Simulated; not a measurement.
# I(V) of Mo(100) / 5 layers NaF / Mo(100), part 2 of 2

Wanted: I(V), the biased transmission and the potential profile of Mo(100) / 5 layers NaF / Mo(100).

unnamed code; plane-wave DFT, PBE+D3(BJ), PAW files; relaxation of a short slab with its lowest layers held; PAW set soft_1 (the session's first sound run).

So far. Step 2 (Relaxing the junction's middle): One spacing between layers goes from 2.90 Å at the start to 2.31 Å. The largest force component on a free atom ends at 0.0033 eV/Å, under the tolerance of 0.03, after 14 steps.

### Step 3. The bias sweep

Bulk layers are now laid under and over the relaxed middle, so that the leads repeat exactly. The density is solved on a 6×6 mesh with one point along the slab's normal, since vacuum closes the cell; the transmission takes a finer 16×16 mesh, because tunnelling weighs small parts of the zone. The current is taken at 300 K, and the energy step of 0.036 eV resolves that Fermi function; the density is filled with the wider smearing of 0.1 eV, which the coarser mesh needs. The outer part of each lead acts as a reservoir.

s

This step: plane-wave DFT, PBE, PAW files; density and current solved under bias between two reservoirs (Landauer), middle relaxed in a short slab, bulk layers laid on; PAW set soft_1.

System of this step: Mo(100) / 5 layers NaF / Mo(100). The cell holds 39 atoms: 29 Mo, 5 F and 5 Na. Its edges and angles: a = 3.147 Å, b = 3.147 Å, c = 70.191 Å, α = 90.0°, β = 90.0°, γ = 90.0°. It derives from NaF and Mo. Regions: left lead, 15 atoms (15 Mo); barrier, 10 atoms (5 F and 5 Na); right lead, 14 atoms (14 Mo). Vacuum lies along c.

Contents of input.yaml:

```yaml
crystal:
  lattice:
    - [3.147, 0.0, 0.0]
    - [0.0, 3.147, 0.0]
    - [0.0, 0.0, 70.1908140089]
  atoms:
    - { symbol: Mo, position: [0.0, 0.0, 0.0997281496] }
    - { symbol: Mo, position: [0.5, 0.5, 0.1221456129] }
    - { symbol: Mo, position: [0.0, 0.0, 0.1445630763] }
    - { symbol: Mo, position: [0.5, 0.5, 0.1669805396] }
    - { symbol: Mo, position: [0.0, 0.0, 0.189398003] }
    - { symbol: Mo, position: [0.5, 0.5, 0.2118154663] }
    - { symbol: Mo, position: [0.0, 0.0, 0.2342329297] }
    - { symbol: Mo, position: [0.5, 0.5, 0.256650393] }
    - { symbol: Mo, position: [0.0, 0.0, 0.2790678563] }
    - { symbol: Mo, position: [0.5, 0.5, 0.3014853197] }
    - { symbol: Mo, position: [0.0, 0.0, 0.323902783] }
    - { symbol: Mo, position: [0.5, 0.5, 0.3463202464] }
    - { symbol: Mo, position: [0.0, 0.0, 0.3687377097] }
    - { symbol: Mo, position: [0.5, 0.5, 0.3918528267] }
    - { symbol: Mo, position: [0.0, 0.0, 0.4115066752] }
    - { symbol: F, position: [0.0, 0.0, 0.4452797891] }
    - { symbol: Na, position: [0.5, 0.5, 0.4443670441] }
    - { symbol: F, position: [0.5, 0.5, 0.4782671203] }
    - { symbol: Na, position: [0.0, 0.0, 0.4784041878] }
    - { symbol: F, position: [0.0, 0.0, 0.5117923871] }
    - { symbol: Na, position: [0.5, 0.5, 0.5117925678] }
    - { symbol: F, position: [0.5, 0.5, 0.5453156422] }
    - { symbol: Na, position: [0.0, 0.0, 0.5451831248] }
    - { symbol: F, position: [0.0, 0.0, 0.5783196464] }
    - { symbol: Na, position: [0.5, 0.5, 0.5792096235] }
    - { symbol: Mo, position: [0.0, 0.0, 0.6120607774] }
    - { symbol: Mo, position: [0.5, 0.5, 0.6312622903] }
    - { symbol: Mo, position: [0.0, 0.0, 0.6536797536] }
    - { symbol: Mo, position: [0.5, 0.5, 0.676097217] }
    - { symbol: Mo, position: [0.0, 0.0, 0.6985146803] }
    - { symbol: Mo, position: [0.5, 0.5, 0.7209321437] }
    - { symbol: Mo, position: [0.0, 0.0, 0.743349607] }
    - { symbol: Mo, position: [0.5, 0.5, 0.7657670703] }
    - { symbol: Mo, position: [0.0, 0.0, 0.7881845337] }
    - { symbol: Mo, position: [0.5, 0.5, 0.810601997] }
    - { symbol: Mo, position: [0.0, 0.0, 0.8330194604] }
    - { symbol: Mo, position: [0.5, 0.5, 0.8554369237] }
    - { symbol: Mo, position: [0.0, 0.0, 0.8778543871] }
    - { symbol: Mo, position: [0.5, 0.5, 0.9002718504] }
kpoints:
  mp_grid: { grid: [6, 6, 1] }
hamiltonian:
  xc: pbe
  pseudopotentials: { kind: paw, paw: { folder: soft_1 } }
scf:
  occupations: { method: fermi_dirac, width: 0.1 }
  max_iter: 80
output:
  current_voltage:
    leads: [[5, 7], [32, 34]]
    bias: [0.25, 0.5, 1.0]
    kmesh: [16, 16]
    de: 0.036
    electrode_ends: [14, 25]
  write_potential: true
  write_density: true
  volumetric_format: npy
  elf: true
```

On the command line:

```
dft run input.yaml --threads 4 --pin off --max-ram 15360MiB --backend cpu --events-out ev --progress --plain --runs-dir out
```

Numbers of over 12 decimals in the logs are rounded to 6 here.

What it wrote:

```text
[...]
Crystal: 39 atoms, lattice volume = 695.142 Å³
Basis set: ecut = 420 eV, 13699 PW (Γ)
Bands: 292, of which v1, the nominal top of the filled ones, is band 243 counted from 1 (242 counted from 0)
Symmetry: 8 space group operations
[...]
k-points: 10 of 36
[...]
SCF iter   1: F=—  HF=-155230.245732 eV  |F-HF|=—  |Δ(HF+E_count)|=         —  Δρ=1.00e-1  dr2=6.61e2  ethr=3.10e-3  ⟨swp⟩=6.9  Hψ=10840  notcnv=0
[...]
SCF iter  14: F=-155204.845321 eV  HF=-155204.845321 eV  |F-HF|=9.60e-9  |Δ(HF+E_count)|=   2.68e-9  Δρ=1.38e-6  dr2=1.72e-8  ethr=2.06e-11  ⟨swp⟩=7.7  Hψ=7246  notcnv=0
SCF 1 converged in 14 iterations: F = -155204.845321 eV  dr2 = 1.72e-8
[...]
bias +0 V, iteration  1: dr2 5.73e-2 eV, mean Fermi level 14.2082 eV
bias +0 V, iteration  2: dr2 4.52e-3 eV, mean Fermi level 14.2113 eV
bias +0 V, iteration  3: dr2 1.17e-3 eV, mean Fermi level 14.2092 eV
bias +0 V, iteration  4: dr2 1.18e-4 eV, mean Fermi level 14.2101 eV
bias +0 V, iteration  5: dr2 1.67e-5 eV, mean Fermi level 14.2106 eV
bias +0 V, iteration  6: dr2 1.36e-6 eV, mean Fermi level 14.2107 eV
bias +0 V, iteration  7: dr2 1.35e-7 eV, mean Fermi level 14.2108 eV
bias +0 V, iteration  8: dr2 2.25e-8 eV, mean Fermi level 14.2108 eV
bias +0.25 V, iteration  1: dr2 1.71e2 eV, mean Fermi level 14.2047 eV
bias +0.25 V, iteration  2: dr2 3.47e1 eV, mean Fermi level 14.2080 eV
bias +0.25 V, iteration  3: dr2 1.71e-1 eV, mean Fermi level 14.2078 eV
bias +0.25 V, iteration  4: dr2 1.88e-3 eV, mean Fermi level 14.2078 eV
bias +0.25 V, iteration  5: dr2 2.96e-4 eV, mean Fermi level 14.2077 eV
bias +0.25 V, iteration  6: dr2 9.22e-6 eV, mean Fermi level 14.2077 eV
bias +0.25 V, iteration  7: dr2 6.83e-6 eV, mean Fermi level 14.2077 eV
bias +0.25 V, iteration  8: dr2 8.32e-7 eV, mean Fermi level 14.2078 eV
bias +0.25 V, iteration  9: dr2 4.82e-8 eV, mean Fermi level 14.2078 eV
bias +0.5 V, iteration  1: dr2 1.65e-5 eV, mean Fermi level 14.2047 eV
bias +0.5 V, iteration  2: dr2 7.97e-6 eV, mean Fermi level 14.2046 eV
bias +0.5 V, iteration  3: dr2 8.73e-7 eV, mean Fermi level 14.2046 eV
bias +0.5 V, iteration  4: dr2 1.85e-7 eV, mean Fermi level 14.2046 eV
bias +0.5 V, iteration  5: dr2 8.18e-8 eV, mean Fermi level 14.2045 eV
bias +1 V, iteration  1: dr2 6.84e-5 eV, mean Fermi level 14.1983 eV
bias +1 V, iteration  2: dr2 1.12e-4 eV, mean Fermi level 14.1981 eV
bias +1 V, iteration  3: dr2 7.38e-6 eV, mean Fermi level 14.1980 eV
bias +1 V, iteration  4: dr2 3.22e-6 eV, mean Fermi level 14.1980 eV
bias +1 V, iteration  5: dr2 1.08e-6 eV, mean Fermi level 14.1980 eV
bias +1 V, iteration  6: dr2 1.32e-7 eV, mean Fermi level 14.1980 eV
bias +1 V, iteration  7: dr2 9.34e-9 eV, mean Fermi level 14.1980 eV
transmission: 306 of 3060 steps passed
transmission: 612 of 3060 steps passed
[...]
transmission: 3150 of 3150 steps passed
[...]
SCF converged after 14 iterations
Free energy (F): -155204.845321 eV
[...]
Internal energy: -155204.066307 eV  (E = F + TS)
E sigma→0 (E₀):  -155204.455814 eV
Entropy (-TS):   -0.779014 eV (-19.975 meV/atom)
Fermi energy:    14.209856 eV
[...]
--- Band table (eV; the first three rows and the last of 10) ---
  k-point 0: bands = [... 239 lower, 13.6662, 13.6662, 13.7872, 13.8331, 13.8331, 13.8596, 13.9199, 14.0354, ... 45 higher]
  k-point 1: bands = [... 239 lower, 13.8181, 14.0243, 14.0892, 14.2519, 14.2883, 14.2935, 14.3590, 14.3920, ... 45 higher]
  k-point 2: bands = [... 239 lower, 13.8269, 13.8770, 13.9776, 14.0304, 14.0689, 14.0884, 14.2433, 14.4158, ... 45 higher]
  k-point 9: bands = [... 239 lower, 15.7567, 15.7600, 15.8255, 15.9086, 15.9334, 15.9424, 15.9606, 15.9739, ... 45 higher]
--- Current–voltage curve ---
  leads      : [5, 7] from 7.00 to 25.88 and [32, 34] from 44.31 to 63.19 Å, reservoirs outside 19.02 and 51.17
  electrodes : end at 28.88 and 42.96 Å
  density    : 422 bands, filled at a thermal energy of 1.000e-1 eV; current at 300 K
  bias (V)   current (A)   every other point   every other energy   edges, levels   drop (V)   electrons moved   misfit (meV)   iterations
        +0      0.0000e0            0.0000e0             0.0000e0        0.0000e0     +0.000            0.00e0           75.0   8
     +0.25    7.3892e-11          9.4656e-11           7.3895e-11      5.1523e-10     +0.248           1.62e-3           73.5   9
      +0.5    1.4468e-10          1.3651e-10           1.4285e-10      1.1539e-11     +0.496           3.24e-3           72.0   5
        +1    9.8023e-10          4.9340e-10           9.6656e-10      4.6755e-10     +0.993           6.48e-3           69.3   7
  At 0 V the conductance is 3.9218e-10 S, 3.9599e9 S/m².
```

Run time: 44 min. Hardware: 4 threads of Arm Neoverse V1, shared host; peak memory 7 GiB; 2.1 h of CPU time.

Numbers from this step:

| Property | Result |
| --- | --- |
| free energy | -155204.8453 eV |
| energy at zero smearing | -155204.4558 eV |
| Fermi energy | 14.21 eV |
| conductance at 0 V | 3.96e9 S/m² |
| conductance at 0 V per cell | 5.06e-6 G₀ |
| current at 0.25 V | 7.39e-11 A |
| voltage drop at 0.25 V | 0.2482 V |
| current at 0.5 V | 1.45e-10 A |
| voltage drop at 0.5 V | 0.4965 V |
| current at 1 V | 9.80e-10 A |
| voltage drop at 1 V | 0.9934 V |
| cell area | 9.904 Å² |
| I/V at the lowest positive bias, per cell | 3.81e-6 G₀ |

Cell area 9.904 Å². Current through one cell, I against bias:

```csv
bias (V),"current through one cell, I (nA)"
0.000,0
0.250,0.0739
0.500,0.145
1.000,0.980
```

Curves for up to five of the biases; the window between the two Fermi levels is ±V/2. The transmission per spin, zone mean by energy, zero at the mean Fermi level; read off at these points:

```csv
energy (eV),0 V,0.25 V,0.5 V,1 V
-0.792,-,-,-,4.8e-8
-0.684,-,-,-,6.6e-8
-0.576,-,-,-,9.8e-8
-0.468,-,-,3.0e-8,9.5e-8
-0.324,-,1.2e-7,5.3e-8,5.9e-8
-0.216,4.8e-7,5.0e-7,2.7e-7,1.1e-7
-0.108,3.6e-6,1.1e-6,9.3e-7,1.0e-7
0.000,5.0e-6,3.7e-6,1.6e-6,4.1e-7
0.108,9.0e-6,6.7e-6,5.4e-6,3.1e-6
0.216,1.0e-5,1.1e-5,1.1e-5,5.6e-6
0.324,-,1.8e-5,2.0e-5,1.7e-5
0.468,-,-,4.7e-5,8.0e-5
0.576,-,-,-,2.7e-4
0.684,-,-,-,6.1e-4
0.792,-,-,-,5.4e-4
```

Open channels of the leads at 0 V, zone mean against energy, zero at the Fermi level:

```csv
energy (eV),channels left,channels right
-0.288,1.57,1.57
-0.252,1.57,1.57
-0.216,1.57,1.57
-0.180,1.60,1.60
-0.144,1.70,1.63
-0.108,1.63,1.66
-0.072,1.66,1.66
-0.036,1.65,1.65
0.000,1.65,1.65
0.036,1.70,1.66
0.072,1.70,1.71
0.108,1.70,1.70
0.144,1.54,1.54
0.180,1.66,1.66
0.216,1.82,1.82
0.252,1.90,1.90
0.288,2.02,2.02
```

Table of Hartree potential energy less that at 0 V, planar mean by z:

```csv
z (Å),0.25 V (eV),0.5 V (eV),1 V (eV)
0.0,-0.00381,-0.00661,-0.0115
2.5,0.0612,0.123,0.249
5.0,0.119,0.238,0.476
7.5,0.122,0.243,0.487
10.0,0.122,0.244,0.488
12.5,0.122,0.244,0.487
15.0,0.122,0.244,0.487
17.5,0.122,0.243,0.486
20.0,0.122,0.244,0.487
22.5,0.122,0.244,0.487
25.0,0.122,0.244,0.487
27.5,0.122,0.243,0.486
30.0,0.118,0.236,0.473
32.5,0.0712,0.142,0.285
35.0,0.0157,0.0315,0.0636
37.5,-0.0401,-0.0801,-0.160
40.0,-0.0948,-0.190,-0.379
42.5,-0.129,-0.259,-0.518
45.0,-0.128,-0.256,-0.513
47.5,-0.128,-0.256,-0.512
50.0,-0.127,-0.254,-0.508
52.5,-0.125,-0.250,-0.502
55.0,-0.127,-0.254,-0.509
57.5,-0.128,-0.256,-0.512
60.0,-0.128,-0.257,-0.514
62.5,-0.128,-0.256,-0.512
65.0,-0.127,-0.255,-0.512
67.5,-0.0734,-0.147,-0.292
70.0,-0.00877,-0.0166,-0.0315
```

Electrostatic potential energy in the ca plane at fractional y = 0.000, with atoms of Mo and F and Na within 0.2 Å of it. With pseudopotentials it is smooth inside the atoms' cores, unlike the true potential.

Ten even steps from '0' (-62 eV) to '9' (16 eV), each cell a mean:
```
27997446998302799744798510158985101589973002
89999889999878999988999754589997545799997446
99999999999999999999999988899999888999999889
99999999999999999999999999999999999999999999
99999999999999999999999999999999999999999999
99999999999999999999999876799998767899998767
58999658999635899866898631369996313699985214
06997336998101799633698400048984000489973001
```
Columns run along c (16.0 Å, from fractional 0.48 to 0.71 of the cell; values clipped at the 3rd and 97th percentile), rows up along a (3.1 Å). Atoms in or near the plane, at fractional coordinates: F at (0.51, 0.00), Na at (0.55, 0.00), F at (0.58, 0.00), Mo at (0.61, 0.00), Mo at (0.65, 0.00), Mo at (0.70, 0.00).

ELF in the ca plane at fractional y = 0.000, with atoms of Mo and F and Na within 0.2 Å of it. It is the smooth field of the valence electrons, not physical close to the nuclei.

Ten even steps from '0' (0.01) to '9' (0.80), each cell a mean:
```
78785242387873342787851698994056561289899316
46653354356643453467630389972025520169997202
32223555422224555322221124420000000024542000
54445545554445445544442000000000000000000000
43235545542234445432331001100000000001110000
33333455333333554334421157751001200047874100
68884353378863443688840599983046750279998204
77585242386683332775851797894165462289699316
```
Columns run along c (16.0 Å, from fractional 0.31 to 0.54 of the cell), rows up along a (3.1 Å). Atoms in or near the plane, at fractional coordinates: Mo at (0.32, 0.00), Mo at (0.37, 0.00), Mo at (0.41, 0.00), F at (0.45, 0.00), Na at (0.48, 0.00), F at (0.51, 0.00).

Valence density in the ca plane at fractional y = 0.000, with atoms of Mo and F and Na within 0.2 Å of it. It is the smooth field of the valence electrons, not physical close to the nuclei.

Ten steps, logarithmic in the rise over the least value, from '0' (0 e/Å³) to '9' (20 e/Å³), each cell a mean:
```
73014775202797302577522577742224777521135776
31002442100232001244211355532123455321123554
00000110000000000011000122221111222211112222
00000000000000000000000111111111111111111111
00000000000000000000000111111111111111111111
10001221000111000122101234322112343211122333
52013664101575201466411466642124666421125665
84125886212898412688522577752225777521136776
```
Columns run along c (16.0 Å, from fractional 0.48 to 0.71 of the cell), rows up along a (3.1 Å). Atoms in or near the plane, at fractional coordinates: F at (0.51, 0.00), Na at (0.55, 0.00), F at (0.58, 0.00), Mo at (0.61, 0.00), Mo at (0.65, 0.00), Mo at (0.70, 0.00).

The biased cycles converged, and the potential of a lead differs from one period to the next by at most 75 meV, more than the few hundredths of an eV wanted.

By hand: at 1 V the transmission averages 1.0e-5 per spin between −V/2 and V/2, so I ≈ G0 T V = 7.748×10⁻⁵ S × 1.0e-5 × 1 V = 7.8e-10 A, against 9.8e-10 A from the program's sum. The plain mean is rough: it gives the window sharp edges and knows nothing of levels between the steps.

### Step 4. Differences of the sweep

v

This step: plane-wave DFT, PBE, PAW files; density and current solved under bias between two reservoirs (Landauer), differences of the sweep; PAW set soft_1.

Table of dI/dV by differences by bias:

```csv
bias (V),dI/dV by differences (G0 a cell)
0.125,3.8e-6
0.375,3.7e-6
0.750,2.2e-5
```

### Step 5. Results

* conductance at 0 V: 4.0e9 S/m²
* current density at 0.25 V: 7.46e8 A/m²
* current density at 0.5 V: 1.46e9 A/m²
* current density at 1 V: 9.90e9 A/m²
* voltage drop at 1 V: 0.993 V

What this shows: The junction passes 9.9e9 A/m² at 1 V and has a conductance of 4.0e9 S/m² at 0 V. With 5.1e-6 G0 per surface cell the junction is in the tunnelling regime. 99.3 % of the bias falls between the cuts in the two leads at 1 V, the rest at the reservoirs. I/V changes by a factor of 3.3 from 0.25 to 1 V: the curve is superlinear. The conductance at 0 V is 1.3 times I/V at 0.25 V: the 0 V transmission averaged over ±0.125 eV is 5.4e-6; the step from there to 3.8e-6 is the change of the transmission under bias. Inside the window of the last bias the transmission varies by a factor of 1484, so the current hangs on where the levels lie against the Fermi energies. The leads' potential fails to repeat by up to 75 meV, more than the few hundredths of an eV wanted. The program's estimate of what unresolved edges and levels may hide is 7.0 times the current at worst; it passes a fifth at 0.25 and 1 V, so those currents, and ratios taken from them, are uncertain by as much. On every other k-point the current differs by up to 50 % (at 1 V), so the mesh isn't converged. A semilocal functional makes the barrier's gap too small, which is expected to leave the current too high. The NaF is strained by -4.0 % in plane.

[Logs are printed without paths, hosts, clocks, repeated set-up lines and the standing remarks that a program may print on its own settings, such as how far it seeks lower states.]

[Hosts, paths, dates, database ids (printed as entryN), source tags and the programs' standing remarks are cut or masked in the printed files.]
